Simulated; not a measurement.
**CsSnI3 (model cell, started as cubic perovskite with Sn in the octahedra): relaxing the cell for a phonon run**

Task: relax CsSnI3 (model cell, started as cubic perovskite with Sn in the octahedra) tightly.

Main program and level: unnamed code; DFT LDA, scalar-relativistic, plane waves, PAW; PAW set soft_1.

The structure was built from a prototype and need not be the compound's stable phase.

### Step 1. Starting point

It takes space group Pm-3m (No. 221, cubic). Conventional cell: a = 6.200 Å, b = 6.200 Å, c = 6.200 Å, α = 90.00°, β = 90.00°, γ = 90.00°. Cs has 12 I at 4.38 Å nearest. Sn has 6 I at 3.10 Å nearest. Nearest to I lie 2 Sn at 3.10 Å and 4 Cs at 4.38 Å. Farther neighbours and most contacts between anions are not listed.

### Step 2. Probe on a coarse mesh

A quick single point on a coarse mesh tells whether the cell has a gap and how far it is from rest, which sets the k mesh and smearing that follow.

Contents of input.yaml:

```yaml
crystal:
  lattice:
    - [6.2, 0.0, 0.0]
    - [0.0, 6.2, 0.0]
    - [0.0, 0.0, 6.2]
  atoms:
    - { symbol: Cs, position: [0.0, 0.0, 0.0] }
    - { symbol: Sn, position: [0.5, 0.5, 0.5] }
    - { symbol: I, position: [0.5, 0.5, 0.0] }
    - { symbol: I, position: [0.5, 0.0, 0.5] }
    - { symbol: I, position: [0.0, 0.5, 0.5] }
kpoints:
  mp_grid: { grid: [4, 4, 4] }
hamiltonian:
  xc: lda
  pseudopotentials: { kind: paw, paw: { folder: soft_1 }, xc_functional: pbe }
scf:
  occupations: { method: gaussian, width: 0.1 }
output:
  forces: true
  stress: true
  eigenvalues: true
```

Run with:

```console
> dft run input.yaml --threads 8 --pin off --max-ram 16384MiB --backend cpu --events-out ev --progress --plain --runs-dir out
```

Numbers of over 12 decimals in the logs are rounded to 6 here.

Output:

```text
Engine: dft, aarch64-unknown-linux-gnu
Pseudopotentials: kind: paw
Pseudopotential: Cs, paw, valence charge 9, recommended cutoff 420 eV (normal), soft_1/Cs.paw
Pseudopotential: Sn, paw, valence charge 14, recommended cutoff 420 eV (normal), soft_1/Sn.paw
Pseudopotential: I, paw, valence charge 17, recommended cutoff 420 eV (normal), soft_1/I.paw
Functional definition: SPW92
[...]
k-point 0: bands = [... 33 lower, 2.7618, 2.9213, 2.9213, 2.9213, 6.9510, 7.9811, 7.9811, 8.3930, ... 3 higher]
  k-point 1: bands = [... 33 lower, 2.6695, 2.8437, 2.8437, 2.8990, 7.5649, 7.8674, 8.3342, 8.4875, ... 3 higher]
  k-point 2: bands = [... 33 lower, 2.5837, 2.7943, 2.7943, 3.4815, 6.0721, 8.5654, 8.7469, 9.1400, ... 3 higher]
  k-point 9: bands = [... 33 lower, 3.3772, 3.3772, 3.3772, 5.0107, 5.2873, 5.2873, 5.2873, 7.8247, ... 3 higher]
[key lines of the parts left out:]
SCF converged after 8 iterations
Free energy (F): -33456.791057 eV
Fermi energy:    5.132351 eV
P = ⅓ Tr σ = -1.2469 GPa (-12.469 kbar)
```

The job ended after 1.6 s (8 threads of Arm Neoverse V1, shared host; peak memory 0.76 GiB; 9.7 s of CPU time).

Numbers from this step:

```yaml
pressure: -1.247 GPa
volume_per_atom: 47.67 Å³
gap_on_the_k_mesh: 0.2767 eV
direct_gap_on_mesh: 0.2767 eV
```

The coarse mesh shows a gap of 0.28 eV and a pressure of -1.2 GPa.

### Step 3. Relaxation, smearing width 0.01 eV

The cell and atoms are relaxed, since residual forces and stress would shift the frequencies.

input.yaml, the sections that differ from step 2:

```yaml
kpoints:
  mp_grid: { grid: [6, 6, 6] }
scf:
  occupations: { method: gaussian, width: 0.01 }
relax:
  adjacent_minimum: "off"
  f_tol: 0.005
  max_steps: 80
  cell: { stress_tol: 0.05 }
# crystal, hamiltonian, output: as in step 2
```

Output:

```text
[...]
Crystal: 5 atoms, lattice volume = 238.328 Å³
Basis set: ecut = 420 eV, 4697 PW (Γ)
Bands: 45, of which v1, the nominal top of the filled ones, is band 37 counted from 1 (36 counted from 0)
Symmetry: 48 space group operations
[...]
k-points: 20 of 216
[...]
SCF iter   1: F=—  HF=-33458.333816 eV  |F-HF|=—  |Δ(HF+E_count)|=         —  Δρ=2.44e-2  dr2=3.30e0  ethr=3.10e-3  ⟨swp⟩=8.8  Hψ=4144  notcnv=0
[...]
SCF iter   9: F=-33456.857482 eV  HF=-33456.857482 eV  |F-HF|=1.99e-8  |Δ(HF+E_count)|=   5.16e-7  Δρ=3.01e-6  dr2=4.35e-8  ethr=1.35e-10  ⟨swp⟩=16.9  Hψ=5124  notcnv=0
SCF 1 converged in 9 iterations: F = -33456.857482 eV  dr2 = 4.35e-8
[...]
relax step   1: F+E_penalty+E_count = -33456.85748182 eV  Δ(F+E_penalty+E_count) = +0.000e0 eV  max|allowed force component| = 3.203e-29 eV/Å  Δτ_max = 0.0000 Å  P = -1.404 GPa  Ω = 238.328 Å³  (9 SCF iters, dr2 threshold 1.00e-7 eV, accepted)
Crystal: 5 atoms, lattice volume = 229.017 Å³
Basis set: ecut = 420 eV, 4457 PW (Γ)
[...]
iter 1 solved again at ethr=1.05e-5 eV; its pass at ethr=3.10e-3 eV (dr2=7.75e-3 eV) is discarded
[...]
SCF iter   5: F=-33456.922301 eV  HF=-33456.922301 eV  |F-HF|=1.18e-7  |Δ(HF+E_count)|=   5.30e-6  Δρ=1.26e-5  dr2=4.71e-7  ethr=6.76e-10  ⟨swp⟩=7.8  Hψ=4842  notcnv=0
SCF 2 converged in 5 iterations: F = -33456.922301 eV  dr2 = 4.71e-7
relax step   2: F+E_penalty+E_count = -33456.92230129 eV  Δ(F+E_penalty+E_count) = -6.482e-2 eV  max|allowed force component| = 9.001e-29 eV/Å  Δτ_max = 0.0000 Å  P = -0.771 GPa  Ω = 229.017 Å³  energy of the carried Pulay correction = +8.500e-4 eV  (5 SCF iters, dr2 threshold 5.00e-7 eV, accepted)
Crystal: 5 atoms, lattice volume = 218.610 Å³
Basis set: ecut = 420 eV, 4337 PW (Γ)
[...]
SCF iter   5: F=-33456.946108 eV  HF=-33456.946108 eV  |F-HF|=1.18e-7  |Δ(HF+E_count)|=   1.73e-6  Δρ=1.33e-5  dr2=3.73e-7  ethr=6.76e-10  ⟨swp⟩=9.9  Hψ=4967  notcnv=0
SCF 3 converged in 5 iterations: F = -33456.946108 eV  dr2 = 3.73e-7
relax step   3: F+E_penalty+E_count = -33456.94610823 eV  Δ(F+E_penalty+E_count) = -2.381e-2 eV  max|allowed force component| = 7.599e-30 eV/Å  Δτ_max = 0.0000 Å  P = +0.111 GPa  Ω = 218.610 Å³  energy of the carried Pulay correction = +1.858e-3 eV  (5 SCF iters, dr2 threshold 5.00e-7 eV, accepted)
[...]
relax step   4: F+E_penalty+E_count = -33456.94636638 eV  Δ(F+E_penalty+E_count) = -2.581e-4 eV  max|allowed force component| = 1.274e-29 eV/Å  Δτ_max = 0.0000 Å  P = -0.013 GPa  Ω = 219.866 Å³  energy of the carried Pulay correction = +1.732e-3 eV  (5 SCF iters, dr2 threshold 3.08e-8 eV, accepted)
[...]
SCF iter   5: F=-33456.944636 eV  HF=-33456.944636 eV  |F-HF|=7.28e-12  |Δ(HF+E_count)|=  2.18e-11  Δρ=1.09e-7  dr2=1.52e-11  ethr=1.00e-12  ⟨swp⟩=7.0  Hψ=3841  notcnv=0
SCF 5 converged in 5 iterations: F = -33456.944636 eV  dr2 = 1.52e-11
[...]
relax step   5: F+E_penalty+E_count = -33456.94463606 eV  Δ(F+E_penalty+E_count) = +1.730e-3 eV  max|allowed force component| = 1.630e-29 eV/Å  Δτ_max = 0.0000 Å  P = -0.014 GPa  Ω = 219.866 Å³  stress off target by 1.35e-2 GPa  SCF on the basis re-selected at this cell (its energy is not comparable with the rows above)  (5 SCF iters)
basis re-selected at this cell: Δ(F+E_penalty+E_count) = +1.730e-3 eV, ΔP = -0.001 GPa vs the last step (what re-selecting the basis moved, of the pressure what is left beyond the Pulay correction that the steps carried, after the strain that the cell walked since its last selection, with what the two solves' SCF thresholds leave and, on support functions, any second-order correction that the steps lacked; it is no m [...]
SCF converged after 5 iterations
Free energy (F): -33456.944636 eV
[...]
Internal energy: -33456.944565 eV  (E = F + TS)
E sigma→0 (E₀):  -33456.944600 eV
Entropy (-TS):   -0.000071 eV (-0.014 meV/atom)
Fermi energy:    6.201992 eV
[...]
--- Stress (GPa, compression-positive) ---
       -0.013535      -0.000000      -0.000000
       -0.000000      -0.013535      -0.000000
       -0.000000      -0.000000      -0.013535
  P = ⅓ Tr σ = -0.0135 GPa (-0.135 kbar)
--- Band table (eV; the first three rows and the last of 20) ---
  k-point 0: bands = [... 33 lower, 3.4562, 3.6685, 3.6685, 3.6685, 7.8175, 8.6684, 8.6684, 9.0824, ... 4 higher]
  k-point 1: bands = [... 33 lower, 3.3972, 3.6132, 3.6132, 3.6309, 8.1444, 8.8455, 8.9393, 9.1812, ... 4 higher]
  k-point 2: bands = [... 33 lower, 3.2870, 3.5320, 3.5320, 3.8797, 8.1092, 8.9540, 9.3391, 9.4746, ... 4 higher]
  k-point 19: bands = [... 33 lower, 4.1728, 4.1728, 4.1728, 6.2050, 6.2050, 6.2050, 6.2876, 8.6175, ... 4 higher]
--- Relaxed structure (4 steps of the walk, 4 accepted, 1 SCFs on fresh bases) ---
  F+E_penalty+E_count = -33456.94463606 eV   max|allowed force component| = 1.630e-29 eV/Å   (the final SCF, on the basis selected at the relaxed cell)
  cell:  # Å, volume = 219.8664 Å³
    - [6.035588, 0, 0]
    - [0, 6.035588, 0]
    - [0, 0, 6.035588]
  atoms:
    - { symbol: Cs, position: [0, 0, 0] }
    - { symbol: Sn, position: [0.5, 0.5, 0.5] }
    - { symbol: I, position: [0.5, 0.5, 0] }
    - { symbol: I, position: [0.5, 0, 0.5] }
    - { symbol: I, position: [0, 0.5, 0.5] }
```

Elapsed: 11 s, on 8 threads; peak memory 0.88 GiB; 83 s of CPU time.

Relaxation path:

```
step  energy less that of the first step (eV)  largest force component (eV/Å)  pressure (GPa)  volume (Å³)
   1                                   0.0000                          0.0000           -1.40       238.33
   2                                  -0.0648                          0.0000           -0.77       229.02
   3                                  -0.0886                          0.0000            0.11       218.61
   4                                  -0.0889                          0.0000           -0.01       219.87
  5*                                  -0.0872                          0.0000           -0.01       219.87
```

Relaxation steps marked * repeat the geometry before them on a plane-wave basis chosen anew for their cell, so energy and pressure can jump there.

The run keeps the 48 symmetry operations that it works with, so distortions that break them were not tested.

```
conventional cell, symmetrised  before  after  change
                         a (Å)   6.200  6.036  -2.7 %
                         b (Å)   6.200  6.036  -2.7 %
                         c (Å)   6.200  6.036  -2.7 %
              volume (Å³/atom)   47.67  43.97  -7.7 %
```

The relaxed structure:

```cif
data_structure
_symmetry_space_group_name_H-M 'P 1'
_symmetry_Int_Tables_number 1
_cell_length_a 6.0356
_cell_length_b 6.0356
_cell_length_c 6.0356
_cell_angle_alpha 90.000
_cell_angle_beta 90.000
_cell_angle_gamma 90.000
_cell_volume 219.87
loop_
_atom_site_label
_atom_site_type_symbol
_atom_site_fract_x
_atom_site_fract_y
_atom_site_fract_z
_atom_site_occupancy
Cs1 Cs 0.00000 0.00000 0.00000 1
Sn2 Sn 0.50000 0.50000 0.50000 1
I3 I 0.50000 0.50000 0.00000 1
I4 I 0.50000 0.00000 0.50000 1
I5 I 0.00000 0.50000 0.50000 1
```

Numbers from this step:

| Quantity | Value |
| --- | --- |
| pressure | -0.01353 GPa |
| volume per atom | 43.97 Å³ |
| gap on the k-mesh | 0 eV |

In this step the volume went from 47.67 to 43.97 Å³/atom.

### Step 4. Bringing the structure to rest, smearing width 0.1 eV

The relaxation is repeated from its end, on the mesh and smearing that suit the cell and gap now reached.

input.yaml, the sections that differ from step 3:

```yaml
crystal:
  lattice:
    - [6.0355882729, 0.0, 0.0]
    - [0.0, 6.0355882729, 0.0]
    - [0.0, 0.0, 6.0355882729]
  atoms:
    - { symbol: Cs, position: [0.0, 0.0, 0.0] }
    - { symbol: Sn, position: [0.5, 0.5, 0.5] }
    - { symbol: I, position: [0.5, 0.5, 0.0] }
    - { symbol: I, position: [0.5, 0.0, 0.5] }
    - { symbol: I, position: [0.0, 0.5, 0.5] }
scf:
  occupations: { method: gaussian, width: 0.1 }
output:
  forces: true
  stress: true
  eigenvalues: true
  write_density: true
  write_potential: true
  elf: true
  volumetric_format: npy
# kpoints, hamiltonian, relax: as in step 3
```

Output:

```text
[...]
Crystal: 5 atoms, lattice volume = 219.866 Å³
Basis set: ecut = 420 eV, 4337 PW (Γ)
Bands: 45, of which v1, the nominal top of the filled ones, is band 37 counted from 1 (36 counted from 0)
Symmetry: 48 space group operations
[...]
k-points: 20 of 216
[...]
--- Relaxed structure (1 steps of the walk, 1 accepted, 1 SCFs on fresh bases) ---
[...]
cell:  # Å, volume = 219.8664 Å³
    - [6.0355882729, 0.0, 0.0]
    - [0.0, 6.0355882729, 0.0]
    - [0.0, 0.0, 6.0355882729]
  atoms:
    - { symbol: Cs, position: [0.0, 0.0, 0.0] }
    - { symbol: Sn, position: [0.5, 0.5, 0.5] }
    - { symbol: I, position: [0.5, 0.5, 0.0] }
    - { symbol: I, position: [0.5, 0.0, 0.5] }
    - { symbol: I, position: [0.0, 0.5, 0.5] }
[key lines of the parts left out:]
SCF converged after 5 iterations
Free energy (F): -33456.945301 eV
Fermi energy:    6.168916 eV
P = ⅓ Tr σ = -0.0119 GPa (-0.119 kbar)
```

Wall time 5.1 s (8 threads); peak memory 0.82 GiB; 37 s of CPU time.

Little changed from the start: no atom moved by 0.005 Å and no cell edge by 0.1 %.

Numbers from this step:

```
pressure : -0.01192 GPa
```

Electrostatic potential energy in the ac plane at fractional y = 0.500, with atoms of Sn and I within 0.2 Å of it. With pseudopotentials it is smooth inside the atoms' cores, unlike the true potential.

Values in eV, 9 rows by 16 columns, each cell a mean:
```
 10  10  10  10   7  -3 -26 -23 -18 -28 -16   4   9  10  10  10
 10  10  10  10   9   7   1  -6  -8  -3   5   8  10  10  10  10
  0   4   7   9   8   7   4   0  -1   2   5   8   9   8   6   2
-23 -27 -11   4   5  -1 -16 -16 -13 -18  -9   3   6  -1 -22 -26
  1 -24 -25   1   4  -8 -21   2   8 -10 -19   1   4  -8 -33  -9
-24 -20  -3   6   6   2 -10 -17 -17 -15  -3   5   7   3 -12 -23
  6   7   9   9   9   8   6   3   3   4   7   8   9   9   8   6
 10  10  10  10   9   5  -6 -17 -19 -12   1   7   9  10  10  10
 10  10  10  10   7  -7 -29 -14  -6 -25 -22   3   9  10  10  10
```
Columns run along a (6.0 Å; values clipped at the 3rd and 97th percentile), rows up along c (6.0 Å). Atoms in or near the plane, at fractional coordinates: Sn at (0.50, 0.50), I at (0.50, 0.00), I at (0.00, 0.50).

ELF in the ac plane at fractional y = 0.500, with atoms of Sn and I within 0.2 Å of it. It is the smooth field of the valence electrons, not physical close to the nuclei.

Values, 9 rows by 16 columns, each cell a mean:
```
0.02 0.02 0.08 0.39 0.70 0.72 0.53 0.35 0.33 0.41 0.64 0.75 0.58 0.21 0.03 0.02
0.40 0.27 0.11 0.08 0.27 0.50 0.60 0.60 0.59 0.60 0.57 0.40 0.16 0.07 0.18 0.35
0.75 0.73 0.58 0.27 0.12 0.18 0.29 0.34 0.35 0.32 0.24 0.13 0.16 0.42 0.68 0.75
0.39 0.49 0.64 0.56 0.31 0.30 0.30 0.18 0.15 0.24 0.32 0.28 0.41 0.65 0.58 0.42
0.36 0.31 0.56 0.61 0.38 0.33 0.21 0.03 0.01 0.09 0.30 0.33 0.49 0.63 0.43 0.28
0.52 0.60 0.67 0.51 0.26 0.27 0.31 0.26 0.24 0.29 0.31 0.24 0.35 0.63 0.65 0.55
0.74 0.67 0.44 0.17 0.10 0.20 0.33 0.40 0.42 0.38 0.27 0.14 0.10 0.28 0.57 0.72
0.22 0.13 0.06 0.14 0.41 0.63 0.64 0.58 0.55 0.61 0.66 0.55 0.27 0.07 0.08 0.18
0.01 0.02 0.11 0.48 0.75 0.72 0.47 0.31 0.34 0.35 0.61 0.77 0.65 0.28 0.04 0.01
```
Columns run along a (6.0 Å), rows up along c (6.0 Å). Atoms in or near the plane, at fractional coordinates: Sn at (0.50, 0.50), I at (0.50, 0.00), I at (0.00, 0.50).

Valence density in the ac plane at fractional y = 0.500, with atoms of Sn and I within 0.2 Å of it. It is the smooth field of the valence electrons, not physical close to the nuclei.

Ten even steps from '_' (0 e/Å³) to '@' (13 e/Å³), each cell a mean:
```
______________==%%##::____________
______________..::::______________
__________________________________
__________________________________
__________________________________
__________________________________
--..__________..::::____________::
%%++..________--**++::________::##
@@++..______..==%%**::________::%%
**--__________::==--..________..==
..______________..________________
__________________________________
__________________________________
__________________________________
________________....______________
______________--++++..____________
____________..**@@%%--____________
```
Columns run along a (6.0 Å), rows up along c (6.0 Å). Atoms in or near the plane, at fractional coordinates: Sn at (0.50, 0.50), I at (0.50, 0.00), I at (0.00, 0.50).

In this step the volume went from 43.97 to 43.97 Å³/atom.

### Step 5. Relaxing to small forces for the phonons

Phonons need a cell at rest on their own settings, so the relaxation is repeated with tight tolerances on forces and stress, using the mesh and the filling of the phonon run that follows.

input.yaml, the sections that differ from step 4:

```yaml
scf:
  occupations: { method: methfessel_paxton, width: 0.2 }
output:
  forces: true
  stress: true
  eigenvalues: true
relax:
  adjacent_minimum: "off"
  f_tol: 0.001
  max_steps: 60
  cell: { stress_tol: 0.01 }
# crystal, kpoints, hamiltonian: as in step 4
```

Output:

```text
[...]
Crystal: 5 atoms, lattice volume = 219.866 Å³
Basis set: ecut = 420 eV, 4337 PW (Γ)
Bands: 45, of which v1, the nominal top of the filled ones, is band 37 counted from 1 (36 counted from 0)
Symmetry: 48 space group operations
[...]
k-points: 20 of 216
[...]
--- Relaxed structure (2 steps of the walk, 2 accepted, 1 SCFs on fresh bases) ---
[...]
cell:  # Å, volume = 219.8039 Å³
    - [6.035017, 0, 0]
    - [0, 6.035017, 0.0]
    - [0, 0.0, 6.035017]
  atoms:
    - { symbol: Cs, position: [0, 0, 0] }
    - { symbol: Sn, position: [0.500000, 0.500000, 0.500000] }
    - { symbol: I, position: [0.500000, 0.500000, 0] }
    - { symbol: I, position: [0.500000, 0, 0.500000] }
    - { symbol: I, position: [0, 0.500000, 0.500000] }
[key lines of the parts left out:]
SCF converged after 7 iterations
Free energy (F): -33456.944408 eV
Fermi energy:    6.192314 eV
P = ⅓ Tr σ = -0.0044 GPa (-0.044 kbar)
```

Run time: 6.6 s. Hardware: 8 threads; peak memory 0.83 GiB.

Little changed from the start: no atom moved by 0.005 Å and no cell edge by 0.1 %.

Numbers from this step:

* pressure: -0.004434 GPa
* volume per atom: 43.96 Å³

The forces vanish by symmetry and the pressure is -0.004 GPa, within the tolerances set. The cell now holds 43.96 Å³/atom.

### Step 6. What came out

```yaml
space_group_after_relaxation_within_0p01_a: Pm-3m
lattice_constant_a: 6.035 Å
lattice_constant_b: 6.035 Å
lattice_constant_c: 6.035 Å
volume_per_atom: 44.0 Å³
```

In words: The forces vanish by symmetry and the pressure is -0.004 GPa, within the tolerances set. The cell now holds 43.96 Å³/atom. The relaxation keeps the symmetry of its start, so it says nothing on stability against lower symmetry. Spin-orbit coupling is left out, which can matter for the heavy elements here. The PAW files were made for PBE and serve the other functionals too. The starting cell was built on a prototype and not taken from a measurement, so the phase need not exist.

[Logs are printed without paths, hosts, clocks, repeated set-up lines and the standing remarks that a program may print on its own settings, such as how far it seeks lower states.]

[Hosts, paths, dates, database ids (printed as entryN), source tags and the programs' standing remarks are cut or masked in the printed files.]
